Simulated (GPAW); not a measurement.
## A Ag chain with two Mg atoms in line: relaxation, then transmission at several levels

Aim: the conductance of a Ag chain with two Mg atoms in line after relaxation, and whether geometry, basis or functional moves it most.

Program: GPAW 26.7.0. Level of theory: GPAW LCAO, PAW setups; relaxation of the junction within the symmetry of its start, lead ends held, in the first sound run; inputs show where later runs differ. Results are calculated unless marked as measured.

### Step 1. Set-up

The cell holds 16 atoms: 14 Ag and 2 Mg. Cell: a = 9.000 Å, b = 9.000 Å, c = 43.128 Å, α = 90.0°, β = 90.0°, γ = 90.0°. Regions: left lead, 7 atoms (7 Ag); channel, 2 atoms (2 Mg); right lead, 7 atoms (7 Ag). Vacuum lies along a and b. The structure is stacked along c, and the current runs across the ab planes.

### Step 2. Relaxation

Transmission follows bond lengths closely, so the atoms between the held lead ends are relaxed first, within whatever symmetry the start has.

File run.py:

```python
import json
from ase import Atoms
from ase.constraints import FixAtoms
from ase.optimize import BFGS
from gpaw import GPAW, FermiDirac

device = Atoms(
    ['Ag', 'Ag', 'Ag', 'Ag', 'Ag', 'Ag', 'Ag', 'Mg', 'Mg', 'Ag', 'Ag', 'Ag', 'Ag', 'Ag', 'Ag', 'Ag'],
    positions=[
        [4.50000, 4.50000, 1.33000],
        [4.50000, 4.50000, 3.99000],
        [4.50000, 4.50000, 6.65000],
        [4.50000, 4.50000, 9.31000],
        [4.50000, 4.50000, 11.97000],
        [4.50000, 4.50000, 14.63000],
        [4.50000, 4.50000, 17.29000],
        [4.50000, 4.50000, 20.06420],
        [4.50000, 4.50000, 23.06420],
        [4.50000, 4.50000, 25.83840],
        [4.50000, 4.50000, 28.49840],
        [4.50000, 4.50000, 31.15840],
        [4.50000, 4.50000, 33.81840],
        [4.50000, 4.50000, 36.47840],
        [4.50000, 4.50000, 39.13840],
        [4.50000, 4.50000, 41.79840]],
    cell=[[9.0, 0.0, 0.0], [0.0, 9.0, 0.0], [0.0, 0.0, 43.1284]],
    pbc=True)

device.set_constraint(FixAtoms([0, 1, 2, 3, 4, 5, 10, 11, 12, 13, 14, 15]))
device.calc = GPAW(mode='lcao', basis='dzp', xc='PBE', h=0.18,
                   kpts={'size': (1, 1, 2), 'gamma': True},
                   symmetry={'tolerance': 1e-3, 'extra_ids': [1, 1, 1, 1, 1, 1, 0, 0, 0, 0, 1, 1, 1, 1, 1, 1]},
                   occupations=FermiDirac(0.1), maxiter=250,
                   mixer=dict(beta=0.1, nmaxold=8, weight=100.0),
                   convergence=dict(density=0.0001), txt='relax.txt')
path = []
opt = BFGS(device, maxstep=0.15)
opt.attach(lambda: path.append((device.get_potential_energy(), device.positions.tolist(), device.get_forces().tolist())))
relaxed = bool(opt.run(fmax=0.05, steps=50))
json.dump(dict(relaxed=relaxed, path=path, positions=device.positions.tolist(), moments=device.get_magnetic_moments().tolist(),
               forces=device.get_forces(apply_constraint=False).tolist()), open('result.json', 'w'))
```

On the command line:

```console
> OMP_NUM_THREADS=1 OPENBLAS_NUM_THREADS=1 python run.py
```

The log of the run:

```text
Step          Energy          fmax
BFGS:    0      -13.636647        0.535954
BFGS:    1      -13.648978        0.488234
BFGS:    2      -13.696433        0.041443
```

The job ended after 3.2 min (1 thread of Arm Neoverse V1, shared host; peak memory 2.1 GiB).

Step by step:

| step | energy less that of the first step (eV) | largest force (eV/Å) |
| --- | --- | --- |
| 1 | 0.0000 | 0.5360 |
| 2 | -0.0124 | 0.4882 |
| 3 | -0.0599 | 0.0414 |

The atoms that moved most (Å):

| atom | dx | dy | dz | length |
| --- | --- | --- | --- | --- |
| Mg8 | 0.000 | 0.000 | -0.069 | 0.069 |
| Mg9 | 0.000 | 0.000 | 0.069 | 0.069 |
| Ag7 | 0.000 | 0.000 | 0.049 | 0.049 |
| Ag10 | 0.000 | 0.000 | -0.049 | 0.049 |

The relaxation lowered the energy of the cell by 0.0599 eV (energies extrapolated to zero smearing; the optimiser's log prints free energies). The largest force left on a free atom is 0.041 eV/Å.

### Step 3. Double-zeta polarised basis

Localised orbitals split the wire into layers that couple to their neighbours alone, which is what the Green's function method needs; double zeta with polarisation is the usual level for numbers.

This step: GPAW LCAO, PAW setups; Landauer transmission from Green's functions with principal layers (ASE), zero bias (GPAW 26.7.0).

File run.py:

```python
import json
import numpy as np
from ase import Atoms
from ase.transport.calculators import TransportCalculator
from gpaw import GPAW, FermiDirac
from gpaw.lcao.tools import get_lcao_hamiltonian
from scipy.linalg import eigh

# The junction with lead layers at both ends, along the third cell vector
device = Atoms(
    ['Ag', 'Ag', 'Ag', 'Ag', 'Ag', 'Ag', 'Ag', 'Mg', 'Mg', 'Ag', 'Ag', 'Ag', 'Ag', 'Ag', 'Ag', 'Ag'],
    positions=[
        [4.50000, 4.50000, 1.33000],
        [4.50000, 4.50000, 3.99000],
        [4.50000, 4.50000, 6.65000],
        [4.50000, 4.50000, 9.31000],
        [4.50000, 4.50000, 11.97000],
        [4.50000, 4.50000, 14.63000],
        [4.50000, 4.50000, 17.33880],
        [4.50000, 4.50000, 19.99547],
        [4.50000, 4.50000, 23.13293],
        [4.50000, 4.50000, 25.78960],
        [4.50000, 4.50000, 28.49840],
        [4.50000, 4.50000, 31.15840],
        [4.50000, 4.50000, 33.81840],
        [4.50000, 4.50000, 36.47840],
        [4.50000, 4.50000, 39.13840],
        [4.50000, 4.50000, 41.79840]],
    cell=[[9.0, 0.0, 0.0], [0.0, 9.0, 0.0], [0.0, 0.0, 43.1284]],
    pbc=True)

# One principal layer of the lead: the first 4 atoms of the device
lead = Atoms(
    ['Ag', 'Ag', 'Ag', 'Ag'],
    positions=[
        [4.50000, 4.50000, 1.33000],
        [4.50000, 4.50000, 3.99000],
        [4.50000, 4.50000, 6.65000],
        [4.50000, 4.50000, 9.31000]],
    cell=[[9.0, 0.0, 0.0], [0.0, 9.0, 0.0], [0.0, 0.0, 10.64]],
    pbc=True)

settings = dict(mode='lcao', basis='dzp', xc='PBE', h=0.2,
                occupations=FermiDirac(0.1), maxiter=250,
                mixer=dict(beta=0.1, nmaxold=8, weight=100.0),
                convergence=dict(density=0.0001))
energies = np.arange(-2, 2 + 1e-9, 0.025)
eta = 0.0001
n1, n2 = 1, 1
# k and -k transmit alike, so half of the mesh across the current serves
mesh = [(i, j) for i in range(n1) for j in range(n2) if (i, j) <= (-i % n1, -j % n2)]
weights = np.array([1 if (i, j) == (-i % n1, -j % n2) else 2 for i, j in mesh]) / (n1 * n2)

# [... helper functions left out ...]
fermi_lead = ground_state(lead, (1, 1, 11), 'lead.txt')
fermi_device = ground_state(device, (1, 1, 2), 'device.txt')
# [... loop over the mesh left out, but for ...]
        # Shift the lead onto the potential of the device's first layer
        shift = ((H[:, 0, 0] - H0[:, 0, 0]) / S0[0, 0]).real.mean()
# [...]
kT = 8.617333e-5 * 300
bias = [0.1, 0.2, 0.5, 1.0, 1.5, 2.0]
# [... integrals and printing left out ...]
```

The log of the run:

```text
basis functions: device 416, principal layer 108
Fermi level: lead -3.7843 eV, device -3.4946 eV; lead shifted by 0.0003 eV
largest coupling past the next layer 3.56e-05 eV, largest misfit of the first layer 0.033 eV
  E-E_F (eV)   T (one spin)  channels
    -2.000    6.0850e-03    3.0000
    -1.975    4.9826e-03    3.0000
    -1.950    4.0771e-03    3.0000
    -1.925    3.3299e-03    3.0000
    -1.900    2.7111e-03    3.0000
    -1.875    2.1978e-03    3.0000
    -1.850    1.7720e-03    3.0000
    -1.825    1.4196e-03    3.0000
    -1.800    1.1297e-03    3.0000
    -1.775    8.9351e-04    1.0000
    -1.750    7.0412e-04    1.0000
    -1.725    5.5553e-04    1.0000
    -1.700    4.4317e-04    1.0000
    -1.675    3.6453e-04    1.0000
    -1.650    3.2286e-04    1.0000
    -1.625    3.4827e-04    1.0000
[...]
1.825    7.4896e-01    1.0000
     1.850    7.4653e-01    1.0000
     1.875    7.4408e-01    1.0000
     1.900    7.4159e-01    1.0000
     1.925    7.3906e-01    1.0000
     1.950    7.3650e-01    1.0000
     1.975    7.3388e-01    1.0000
     2.000    7.3123e-01    1.0000
conductance at 300 K: 0.95145 G0 a cell; thermopower 0.8569 uV/K
current from the zero-bias T(E) at 0.1 V: 7.3709 uA
current from the zero-bias T(E) at 0.2 V: 14.736 uA
current from the zero-bias T(E) at 0.5 V: 36.754 uA
current from the zero-bias T(E) at 1.0 V: 73.088 uA
current from the zero-bias T(E) at 1.5 V: 109 uA
current from the zero-bias T(E) at 2.0 V: 144.09 uA
```

The job ended after 1.9 min (1 thread; peak memory 1.5 GiB).

This step gave:

| Item | Value |
| --- | --- |
| conductance | 0.9515 G₀ |
| largest coupling past the next principal layer | 3.56e-5 eV |
| largest misfit of the first principal layer | 0.03273 eV |
| shift that aligns the lead | 2.62e-4 eV |
| basis functions of the junction | 416 |
| basis functions of a principal layer | 108 |
| transmission at the Fermi level (one spin) | 0.9518 |
| open channels of the lead at the Fermi level (one spin) | 1 |

One spin. Table of transmission, zone mean by energy, zero at the Fermi level:

| energy (eV) | transmission, zone mean |
| --- | --- |
| -2.000 | 0.00608 |
| -1.900 | 0.00271 |
| -1.800 | 0.00113 |
| -1.700 | 4.4e-4 |
| -1.600 | 8.1e-6 |
| -1.500 | 2.2e-9 |
| -1.400 | 2.5e-9 |
| -1.300 | 2.5e-9 |
| -1.200 | 2.1e-9 |
| -1.100 | 1.8e-7 |
| -1.000 | 0.987 |
| -0.900 | 0.990 |
| -0.800 | 0.995 |
| -0.700 | 0.997 |
| -0.600 | 0.995 |
| -0.500 | 0.990 |
| -0.400 | 0.982 |
| -0.300 | 0.975 |
| -0.200 | 0.969 |
| -0.100 | 0.961 |
| 0.000 | 0.952 |
| 0.100 | 0.939 |
| 0.200 | 0.924 |
| 0.300 | 0.907 |
| 0.400 | 0.891 |
| 0.500 | 0.875 |
| 0.600 | 0.862 |
| 0.700 | 0.850 |
| 0.800 | 0.840 |
| 0.900 | 0.831 |
| 1.000 | 0.823 |
| 1.100 | 0.814 |
| 1.200 | 0.805 |
| 1.300 | 0.797 |
| 1.400 | 0.788 |
| 1.500 | 0.779 |
| 1.600 | 0.770 |
| 1.700 | 0.761 |
| 1.800 | 0.751 |
| 1.900 | 0.742 |
| 2.000 | 0.731 |

Crossings of the lead's bands, unfolded to its shortest repeat. Open channels, zone mean against energy, zero at the Fermi level:

energy (eV), open channels, zone mean and a bar:
```
   -2.000       3.00 ##############################
   -1.900       3.00 ##############################
   -1.800       3.00 ##############################
   -1.700       1.00 ##########
   -1.600       0.00 
   -1.500       0.00 
   -1.400       0.00 
   -1.300       0.00 
   -1.200       0.00 
   -1.100       0.00 
   -1.000       1.00 ##########
   -0.900       1.00 ##########
   -0.800       1.00 ##########
   -0.700       1.00 ##########
   -0.600       1.00 ##########
   -0.500       1.00 ##########
   -0.400       1.00 ##########
   -0.300       1.00 ##########
   -0.200       1.00 ##########
   -0.100       1.00 ##########
    0.000       1.00 ##########
    0.100       1.00 ##########
    0.200       1.00 ##########
    0.300       1.00 ##########
    0.400       1.00 ##########
    0.500       1.00 ##########
    0.600       1.00 ##########
    0.700       1.00 ##########
    0.800       1.00 ##########
    0.900       1.00 ##########
    1.000       1.00 ##########
    1.100       1.00 ##########
    1.200       1.00 ##########
    1.300       1.00 ##########
    1.400       1.00 ##########
    1.500       1.00 ##########
    1.600       1.00 ##########
    1.700       1.00 ##########
    1.800       1.00 ##########
    1.900       1.00 ##########
    2.000       1.00 ##########
```

Not self-consistent under bias; the bias window is split evenly. Table of current through one cell, from the zero-bias transmission by bias:

| bias (V) | current through one cell, from the zero-bias transmission (μA) |
| --- | --- |
| 0.100 | 7.37 |
| 0.200 | 14.7 |
| 0.500 | 36.8 |
| 1.000 | 73.1 |
| 1.500 | 109 |
| 2.000 | 144 |

Table of transmission of the three most open eigenchannels by energy, zero at the Fermi level:

| energy (eV) | channel 1 | channel 2 | channel 3 |
| --- | --- | --- | --- |
| -2.000 | 0.00608 | 7.4e-7 | 7.4e-7 |
| -1.900 | 0.00271 | 3.9e-7 | 3.9e-7 |
| -1.800 | 0.00113 | 6.7e-8 | 6.7e-8 |
| -1.700 | 4.4e-4 | 2.7e-9 | 0 |
| -1.600 | 8.1e-6 | 2.9e-9 | 0 |
| -1.500 | 2.2e-9 | 0 | 0 |
| -1.400 | 2.5e-9 | 0 | 0 |
| -1.300 | 2.5e-9 | 0 | 0 |
| -1.200 | 2.1e-9 | 0 | 0 |
| -1.100 | 1.8e-7 | 5.6e-10 | 9.5e-11 |
| -1.000 | 0.987 | 9.1e-11 | 4.4e-11 |
| -0.900 | 0.990 | 1.6e-9 | 0 |
| -0.800 | 0.995 | 2.1e-9 | 0 |
| -0.700 | 0.997 | 2.3e-9 | 0 |
| -0.600 | 0.995 | 2.4e-9 | 0 |
| -0.500 | 0.990 | 2.4e-9 | 0 |
| -0.400 | 0.982 | 2.5e-9 | 0 |
| -0.300 | 0.975 | 2.5e-9 | 0 |
| -0.200 | 0.969 | 2.5e-9 | 0 |
| -0.100 | 0.961 | 2.5e-9 | 0 |
| 0.000 | 0.952 | 2.4e-9 | 0 |
| 0.100 | 0.939 | 2.4e-9 | 0 |
| 0.200 | 0.924 | 2.4e-9 | 0 |
| 0.300 | 0.907 | 2.4e-9 | 0 |
| 0.400 | 0.891 | 2.4e-9 | 0 |
| 0.500 | 0.875 | 2.3e-9 | 0 |
| 0.600 | 0.862 | 2.3e-9 | 0 |
| 0.700 | 0.850 | 2.3e-9 | 0 |
| 0.800 | 0.840 | 2.2e-9 | 0 |
| 0.900 | 0.831 | 2.2e-9 | 0 |
| 1.000 | 0.823 | 2.2e-9 | 0 |
| 1.100 | 0.814 | 2.1e-9 | 0 |
| 1.200 | 0.805 | 2.1e-9 | 0 |
| 1.300 | 0.797 | 2.0e-9 | 0 |
| 1.400 | 0.788 | 1.9e-9 | 0 |
| 1.500 | 0.779 | 1.9e-9 | 0 |
| 1.600 | 0.770 | 1.8e-9 | 0 |
| 1.700 | 0.761 | 1.8e-9 | 0 |
| 1.800 | 0.751 | 1.7e-9 | 0 |
| 1.900 | 0.742 | 1.6e-9 | 0 |
| 2.000 | 0.731 | 1.5e-9 | 0 |

Couplings past the next layer reach 3.6e-5 eV, small enough to drop; the matrix elements of the cell's first layer differ from the bulk lead's by up to 0.033 eV. That layer keeps its own values in the calculation, and only beyond it is the lead taken as perfect. The Fermi levels of lead and junction count from different zeros of potential, one for each periodic cell; with both set to zero, the small remaining shift is what aligns them. By hand: G = 0.9515 × 77.48 μS = 73.7 μS, a resistance of 13.6 kΩ; at 0.1 V a linear junction would pass 7.37 μA, and the integral over the bias window gives 7.37 μA.

### Step 4. Single-zeta polarised basis

The second zeta is dropped, the polarisation orbitals stay.

run.py: that of step 3 with these lines changed.

```diff
@@ -42,3 +42,3 @@
 
-settings = dict(mode='lcao', basis='dzp', xc='PBE', h=0.2,
+settings = dict(mode='lcao', basis='szp(dzp)', xc='PBE', h=0.2,
                 occupations=FermiDirac(0.1), maxiter=250,
```

The log of the run:

```text
basis functions: device 232, principal layer 60
Fermi level: lead -3.7331 eV, device -3.4708 eV; lead shifted by -0.0003 eV
largest coupling past the next layer 3.56e-05 eV, largest misfit of the first layer 0.030 eV
  E-E_F (eV)   T (one spin)  channels
    -2.000    1.2056e-02    3.0000
    -1.975    1.0066e-02    3.0000
    -1.950    8.4240e-03    3.0000
    -1.925    7.0608e-03    3.0000
    -1.900    5.9229e-03    3.0000
    -1.875    4.9675e-03    3.0000
    -1.850    4.1608e-03    3.0000
    -1.825    3.4773e-03    3.0000
    -1.800    2.8977e-03    3.0000
    -1.775    2.4087e-03    3.0000
    -1.750    2.0017e-03    1.0000
    -1.725    1.6723e-03    1.0000
    -1.700    1.4193e-03    1.0000
    -1.675    1.2474e-03    1.0000
    -1.650    1.1762e-03    1.0000
    -1.625    1.2765e-03    1.0000
[...]
1.825    7.5894e-01    1.0000
     1.850    7.5635e-01    1.0000
     1.875    7.5374e-01    1.0000
     1.900    7.5109e-01    1.0000
     1.925    7.4840e-01    1.0000
     1.950    7.4567e-01    1.0000
     1.975    7.4289e-01    1.0000
     2.000    7.4007e-01    1.0000
conductance at 300 K: 0.95973 G0 a cell; thermopower 0.7666 uV/K
current from the zero-bias T(E) at 0.1 V: 7.4351 uA
current from the zero-bias T(E) at 0.2 V: 14.865 uA
current from the zero-bias T(E) at 0.5 V: 37.079 uA
current from the zero-bias T(E) at 1.0 V: 73.742 uA
current from the zero-bias T(E) at 1.5 V: 109.93 uA
current from the zero-bias T(E) at 2.0 V: 145.23 uA
```

Run time: 57 s. Hardware: 1 thread; peak memory 1.5 GiB.

This step gave:

```
conductance                                 : 0.9597 G₀
largest misfit of the first principal layer : 0.02970 eV
shift that aligns the lead                  : -2.70e-4 eV
basis functions of the junction             : 232
basis functions of a principal layer        : 60
transmission at the Fermi level (one spin)  : 0.9600
```

One spin. Transmission, zone mean against energy, zero at the Fermi level:

| energy (eV) | transmission, zone mean |
| --- | --- |
| -2.000 | 0.0121 |
| -1.900 | 0.00592 |
| -1.800 | 0.00290 |
| -1.700 | 0.00142 |
| -1.600 | 0.00189 |
| -1.500 | 4.7e-9 |
| -1.400 | 5.3e-9 |
| -1.300 | 5.6e-9 |
| -1.200 | 5.6e-9 |
| -1.100 | 1.2e-8 |
| -1.000 | 0.987 |
| -0.900 | 0.986 |
| -0.800 | 0.992 |
| -0.700 | 0.996 |
| -0.650 | 0.997 |
| -0.600 | 0.996 |
| -0.500 | 0.992 |
| -0.400 | 0.987 |
| -0.300 | 0.981 |
| -0.200 | 0.975 |
| -0.100 | 0.969 |
| 0.000 | 0.960 |
| 0.100 | 0.949 |
| 0.200 | 0.935 |
| 0.300 | 0.919 |
| 0.400 | 0.904 |
| 0.500 | 0.889 |
| 0.600 | 0.876 |
| 0.700 | 0.864 |
| 0.800 | 0.854 |
| 0.900 | 0.845 |
| 1.000 | 0.836 |
| 1.100 | 0.827 |
| 1.200 | 0.818 |
| 1.300 | 0.809 |
| 1.400 | 0.800 |
| 1.500 | 0.791 |
| 1.600 | 0.781 |
| 1.700 | 0.771 |
| 1.800 | 0.762 |
| 1.900 | 0.751 |
| 2.000 | 0.740 |

Crossings of the lead's bands, unfolded to its shortest repeat. Table of open channels, zone mean by energy, zero at the Fermi level:

| energy (eV) | open channels, zone mean |
| --- | --- |
| -2.000 | 3 |
| -1.900 | 3 |
| -1.800 | 3 |
| -1.700 | 1 |
| -1.600 | 1 |
| -1.500 | 0 |
| -1.400 | 0 |
| -1.300 | 0 |
| -1.200 | 0 |
| -1.100 | 0 |
| -1.000 | 1 |
| -0.900 | 1 |
| -0.800 | 1 |
| -0.700 | 1 |
| -0.600 | 1 |
| -0.500 | 1 |
| -0.400 | 1 |
| -0.300 | 1 |
| -0.200 | 1 |
| -0.100 | 1 |
| 0.000 | 1 |
| 0.100 | 1 |
| 0.200 | 1 |
| 0.300 | 1 |
| 0.400 | 1 |
| 0.500 | 1 |
| 0.600 | 1 |
| 0.700 | 1 |
| 0.800 | 1 |
| 0.900 | 1 |
| 1.000 | 1 |
| 1.100 | 1 |
| 1.200 | 1 |
| 1.300 | 1 |
| 1.400 | 1 |
| 1.500 | 1 |
| 1.600 | 1 |
| 1.700 | 1 |
| 1.800 | 1 |
| 1.900 | 1 |
| 2.000 | 1 |

Not self-consistent under bias; the bias window is split evenly. Table of current through one cell, from the zero-bias transmission by bias:

| bias (V) | current through one cell, from the zero-bias transmission (μA) |
| --- | --- |
| 0.100 | 7.44 |
| 0.200 | 14.9 |
| 0.500 | 37.1 |
| 1.000 | 73.7 |
| 1.500 | 110 |
| 2.000 | 145 |

Table of transmission of the three most open eigenchannels by energy, zero at the Fermi level:

| energy (eV) | channel 1 | channel 2 | channel 3 |
| --- | --- | --- | --- |
| -2.000 | 0.0121 | 3.6e-7 | 3.6e-7 |
| -1.900 | 0.00592 | 2.8e-7 | 2.8e-7 |
| -1.800 | 0.00290 | 1.2e-7 | 1.2e-7 |
| -1.700 | 0.00142 | 6.4e-9 | 0 |
| -1.600 | 0.00189 | 6.9e-9 | 0 |
| -1.500 | 4.7e-9 | 0 | 0 |
| -1.400 | 5.3e-9 | 0 | 0 |
| -1.300 | 5.6e-9 | 0 | 0 |
| -1.200 | 5.6e-9 | 0 | 0 |
| -1.100 | 6.1e-9 | 6.1e-9 | 0 |
| -1.000 | 0.987 | 2.9e-9 | 0 |
| -0.900 | 0.986 | 4.9e-9 | 0 |
| -0.800 | 0.992 | 5.3e-9 | 0 |
| -0.700 | 0.996 | 5.5e-9 | 0 |
| -0.600 | 0.996 | 5.7e-9 | 0 |
| -0.500 | 0.992 | 5.7e-9 | 0 |
| -0.400 | 0.987 | 5.8e-9 | 0 |
| -0.300 | 0.981 | 5.9e-9 | 0 |
| -0.200 | 0.975 | 5.9e-9 | 0 |
| -0.100 | 0.969 | 6.0e-9 | 0 |
| 0.000 | 0.960 | 6.0e-9 | 0 |
| 0.100 | 0.949 | 6.0e-9 | 0 |
| 0.200 | 0.935 | 6.1e-9 | 0 |
| 0.300 | 0.919 | 6.1e-9 | 0 |
| 0.400 | 0.904 | 6.1e-9 | 0 |
| 0.500 | 0.889 | 6.2e-9 | 0 |
| 0.600 | 0.876 | 6.2e-9 | 0 |
| 0.700 | 0.864 | 6.2e-9 | 0 |
| 0.800 | 0.854 | 6.3e-9 | 0 |
| 0.900 | 0.845 | 6.3e-9 | 0 |
| 1.000 | 0.836 | 6.3e-9 | 0 |
| 1.100 | 0.827 | 6.3e-9 | 0 |
| 1.200 | 0.818 | 6.3e-9 | 0 |
| 1.300 | 0.809 | 6.4e-9 | 0 |
| 1.400 | 0.800 | 6.4e-9 | 0 |
| 1.500 | 0.791 | 6.4e-9 | 0 |
| 1.600 | 0.781 | 6.4e-9 | 0 |
| 1.700 | 0.771 | 6.4e-9 | 0 |
| 1.800 | 0.762 | 6.4e-9 | 0 |
| 1.900 | 0.751 | 6.4e-9 | 0 |
| 2.000 | 0.740 | 6.3e-9 | 0 |

The conductance, 0.960 G₀, lies 0.9 % above that of the dzp run.

(Part 1 of 2 ends here.)

[Logs are printed without paths, hosts, clocks, repeated set-up lines and the standing remarks that a program may print on its own settings, such as how far it seeks lower states.]

[Hosts, paths, dates, database ids (printed as entryN), source tags and the programs' standing remarks are cut or masked in the printed files.]
